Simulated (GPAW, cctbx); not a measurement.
# How far are the atoms of Sc2C from free atoms?

Question: by how much does bonding change the X-ray structure factors of Sc2C, how firmly does DFT give the change, and what does a routine refinement make of it?

The structure was built from the CdI2 structure type, with a starting volume within about 10 % of a database entry's, and then relaxed; it need not be the stable form. All numbers below are calculated.

### 1. Find the equilibrium geometry

The density hangs on the geometry, so cell and atoms are relaxed first, with the symmetry held. The cutoff is set higher than for the density because stress converges slowly with plane waves.

Settings: GPAW 26.7.0, PBE, 670 eV, 7×7×4 k-points (along the axes of the calculation cell), Fermi–Dirac width 0.1 eV, BFGS to 0.03 eV/Å.

```text
cell
1.0
     3.354394650    0.000000000    0.000000000
    -1.677197325    2.904990981    0.000000000
     0.000000000    0.000000000    5.350844697
C Sc
1 2
Direct
0.000000000 0.000000000 0.000000000
0.333333333 0.666666667 0.250000000
0.666666667 0.333333333 0.750000000
```

```console
$ OMP_NUM_THREADS=1 mpirun -n 4 gpaw python run.py > gpaw.log
```

```text
BFGS:    0      -19.464120        2.634851
BFGS:    1      -19.642779        1.954372
BFGS:    2      -19.843194        1.036578
BFGS:    3      -19.857791        0.854477
...
BFGS:    8      -19.924625        0.071666
BFGS:    9      -19.925099        0.051656
BFGS:   10      -19.925272        0.028950
cell  3.3268 3.3268 5.6633  90.00 90.00 120.00
volume 54.281 A^3, largest force 0.027 eV/A, largest stress 0.15 GPa
```

After 10 steps the volume has changed by +4.1 % and the energy by -0.461 eV; the largest stress left is 0.15 GPa. It took 71 s on 4 cores of Arm Neoverse V1 (shared host), peak memory 0.82 GiB.

Relaxed structure: P-3m1 (no. 164), a = 3.3268 Å, b = 3.3268 Å, c = 5.6633 Å, α = 90.00°, β = 90.00°, γ = 120.00°.

| atom | mult. | x | y | z |
| --- | --- | --- | --- | --- |
| Sc1 | 2 | 1/3 | 2/3 | 0.2158 |
| C1 | 1 | 0 | 0 | 0 |

### 2. The all-electron density

X-rays see the whole electron density, so the PAW density is rebuilt with its core regions. Subtracting spherical free atoms from the same code cancels the cores and leaves the deformation density Δρ, the part due to bonding.

Settings: PBE, 550 eV, 8×8×4 k-points (along the axes of the calculation cell), Fermi–Dirac width 0.1 eV; primitive cell of 3 atoms.

```console
$ OMP_NUM_THREADS=1 mpirun -n 4 gpaw python run.py > gpaw.log
```

```text
|iter:   1|       0s |  -23.801949 | +0.52 |       |
|iter:   2|       0s |  -22.382510 | -0.44 | -0.88 |
|iter:   3|       1s |  -19.889852 | +0.54 | -0.95 |
...
|iter:  10|       5s |  -19.881391c| -5.70 | -4.17c|
|iter:  11|       5s |  -19.881392c| -6.67 | -4.69c|
|iter:  12|       6s |  -19.881392c| -7.44c| -5.42c|
```

```text
grid (36, 36, 64)  electrons 48.000  moved by bonding 0.796 e
deformation density beyond 0.5 A of the nuclei: max 0.203, min -0.105 e/A^3
atom        x       y       z   Voronoi charge  moment
Sc1    0.3333  0.6667  0.2158      0.309       0.00
Sc2    0.6667  0.3333  0.7842      0.309       0.00
C 3    0.0000  0.0000  0.0000     -0.618       0.00
mean inner potential of superposed free atoms 17.846 V
total magnetic moment 0.000 muB
```

Deformation density in a plane through the shortest contact of the Sc atom at the origin, in 0.01 e/Å³ (clipped at ±99); x from -1.6 to 3.9 Å, y from 2.4 down to -2.4 Å:

```text
  0   8  11   .   .   .  10   7   0 -12   .   .  11  -2  -2   0
 -1   7  10   .   .   8  10   6  -1  -9   .   .   5  -3  -3  -1
 -2   3   7   9  10  10   8   2  -4  -6  -1  -2  -4  -3  -3  -2
 -3   0   3   6   8   6   2  -1  -1   1   5   5   3   0  -2  -3
 -2  -3  -2  -2   0  -2  -5  -1   3   8  10  10   8   5   0  -4
 -2  -3  -3   0   . -11  -5   0   8  10   7   .   8   9   3  -3
 -1  -3   1  21   .   .  -3   3  10   9   .   .   7  10   5  -1
 -1  -2  -2   4   .  11  -3   1   8   9   5   .  10   9   2  -4
  0  -1  -3  -3   3   2  -4  -1   4   7  10  11   9   4   0  -4
  1   0  -1  -2  -2  -3  -3  -2   0   2   5   6   2  -1  -1   1
  1   1   0   0  -1  -1  -2  -3  -3  -4  -2  -1  -5  -5   1   6
  1   1   1   0   0   0  -1  -2  -3   2   1   .   .  -2   4  10
  0   0   0   0   0   0   0  -2  -3   6   .   .   .  -1   6  10
```

Atoms in or within 0.15 Å of the plane: Sc (2.4, -2.3), Sc (0.0, 0.0), Sc (2.1, 2.3), C (2.3, 0.0), C (-0.1, 2.3) Å. Dots mark points within about 0.45 Å of a nucleus; large values next to them are atomic features.

C gains most (-0.62 e) and Sc loses most (+0.31 e), as electronegativity suggests. Such charges fall far short of formal ones, since overlapping free atoms already put density on their neighbours. Along the shortest contact from the Sc atom at the map's origin, Sc–C at 2.28 Å, Δρ is +0.07 e/Å³ at the midpoint and highest, +0.11, 1.51 Å from Sc (points within 0.5 Å of a nucleus left out): little sits at the middle, as in a polar contact, whose build-up shifts to the more electronegative atom. At the midpoints of other shortest contacts it is -0.01 (Sc–Sc, 3.11 Å) and -0.01 (C–C, 3.33 Å) e/Å³. Point values carry grid noise of about 0.01 e/Å³. The run needed 12 iterations, 11 s.

### 3. Structure factors

The Fourier components of Δρ, added to those of the free atoms, give the static X-ray structure factors; the Mott–Bethe relation turns them into the Fourier components V of the potential that fast electrons feel.

```text
static structure factors of the conventional cell: F in electrons, V (Mott-Bethe) in volts
   h  k  l      d  |F| table  |F| free   |F| DFT   change   |V| free  |V| DFT  change %
   0  0  1  5.6633    13.285    13.287    13.741    0.453     4.491    3.263    -27.3
   1  0  0  2.8811    11.976    11.951    11.517   -0.435     2.137    2.441     14.3
   0  0  2  2.8316    24.885    24.835    24.321   -0.513     4.980    5.327      7.0
   1  0  1  2.5679    25.498    25.435    25.140   -0.295     4.775    4.939      3.4
   1  0 -1  2.5679    26.247    26.203    26.454    0.251     6.049    5.909     -2.3
   1  0  2  2.0195     5.574     5.579     5.728    0.150     1.507    1.456     -3.4
   1  0 -2  2.0195    25.465    25.442    25.464    0.022     5.094    5.086     -0.2
   0  0  3  1.8878    13.206    13.182    13.124   -0.058     1.815    1.832      1.0
   1  1  0  1.6634    27.313    27.318    27.274   -0.045     4.832    4.842      0.2
   1  1  1  1.5960     7.553     7.562     7.456   -0.106     1.588    1.611      1.4
   1  0  3  1.5790    26.236    26.251    26.263    0.012     4.515    4.512     -0.1
   1  0 -3  1.5790     7.055     7.050     7.241    0.191     0.723    0.682     -5.6
   2  0  0  1.4405     9.122     9.125     9.186    0.061     1.029    1.019     -1.0
   1  1  2  1.4342    18.327    18.340    18.441    0.101     2.406    2.388     -0.7
```

The largest X-ray change is -0.51 e on 002, 2.1 % of |F|. For electrons V goes as (Z − F)/g², so a change of F counts against Z − F, which is small at low angle and wherever the atoms' terms cancel: |V| of 001 moves by -27.3 % (4.49 to 3.26 V) against +3.4 % in |F|. The last three rows still change by up to 0.19 e; the table stops while the angles are still low. The tabulated Hartree–Fock atoms differ from the free DFT atoms by up to 0.06 e, so the choice of reference atom matters too.

### 4. The functional ladder

The same geometry is run with other functionals, to see whether the bonding signal is larger than the spread between approximations. Free atoms are LDA for LDA and PBE otherwise; meta-GGAs and hybrids keep PBE cores. Any other changed setting is in the row's label.

| run | ΔF 002 (e) | ΔF 001 (e) | ΔF 100 (e) | q(C) (e) | moved (e) | time |
| --- | --- | --- | --- | --- | --- | --- |
| PBE | -0.513 | +0.453 | -0.435 | -0.618 | 0.796 | 11 s |
| LDA | -0.483 | +0.458 | -0.422 | -0.600 | 0.771 | 12 s |
| RPBE | -0.525 | +0.451 | -0.440 | -0.629 | 0.815 | 11 s |
| r2SCAN | -0.605 | +0.439 | -0.489 | -0.678 | 0.880 | 26 s |
| PBE 300 eV | -0.501 | +0.448 | -0.422 | -0.611 | 0.796 | 6.9 s |
| PBE 750 eV | -0.514 | +0.453 | -0.434 | -0.617 | 0.796 | 18 s |
| PBE 3×3×2 | -0.540 | +0.452 | -0.447 | -0.628 | 0.822 | 6.5 s |
| PBE 150 eV (unsound) | -0.366 | +0.387 | -0.289 | -0.511 | 0.837 | 4.7 s |

At the base's settings ΔF(002) spans -0.605 to -0.483 e, a spread of 24 % of the PBE value; over the three listed reflections the spread is at most 24 %, so sign and size hold across the functionals. The run marked unsound (cutoff far too low) misses ΔF(002) by 0.147 e. Times are from shared hosts.

### 5. What a spherical-atom refinement makes of it

Routine crystallography fits spherical atoms. To see the bias, intensities are simulated from tabulated atoms plus the DFT change ΔF, so that bonding alone can misfit (3538 reflections of the full sphere, merged to the counts below, to 0.4 Å, 1 % proportional noise plus counting noise, assumed isotropic U as listed, Δρ smeared by the mean U) and refined with cctbx over different ranges.

| range | data | R1 | GooF | U Sc1 (true 0.0099) | U C1 (true 0.0138) | largest shift (Å) | Δρ max, min (e/Å³) |
| --- | --- | --- | --- | --- | --- | --- | --- |
| all data | 382 | 0.0054 | 1.52 | 0.0099 | 0.0138 | 0.0001 | 0.14, -0.14 |
| low resolution, d > 0.84 | 52 | 0.0069 | 3.10 | 0.0098 | 0.0134 | 0.0008 | 0.11, -0.08 |
| high order, d < 0.75 | 311 | 0.0046 | 0.96 | 0.0099 | 0.0139 | 0.0001 | 0.08, -0.15 |
| occupancies free, d > 0.7 | 85 | 0.0055 | 2.42 | 0.0099 | 0.0151 | 0.0004 | 0.11, -0.11 |

With all data GooF is 1.52, so the misfit of spherical atoms stands above the noise; the top residual peak lies 0.00 Å from C and 2.28 Å from Sc, on the atom. No U is off by more than 3 s.u. at low resolution. With Sc1 held at 1 and the scale free, the other occupancies refine to C1 1.036(0.010), on sites that are all full: they absorb part of the misfit, and only ratios to the fixed site mean anything.

### 6. Answer

Bonding moves 0.80 e in the primitive cell of Sc2C and changes the structure factors of the conventional cell in the table above by at most 0.51 e (002, 2.1 %), and among reflections above 2 % of the strongest by up to 3.6 % (100). The shortest bond, Sc–C, has Δρ = +0.07 e/Å³ at its midpoint, low for a shared bond; with the charge transfer this is a polar contact. At the base's settings ΔF(002) spans -0.605 to -0.483 e, a spread of 24 % of the PBE value; over the three listed reflections the spread is at most 24 %, so sign and size hold across the functionals. With all data GooF is 1.52, so the misfit of spherical atoms stands above the noise. Limits: static density, frozen cores, no spin–orbit coupling.

[Outputs are excerpts: Python notices, other lines and further rows are left out; steps that failed or that the build refused (PBEsol, TPSS) are not shown.]

[Logs are printed without paths, hosts, clocks, repeated set-up lines and the standing remarks that a program may print on its own settings, such as how far it seeks lower states.]
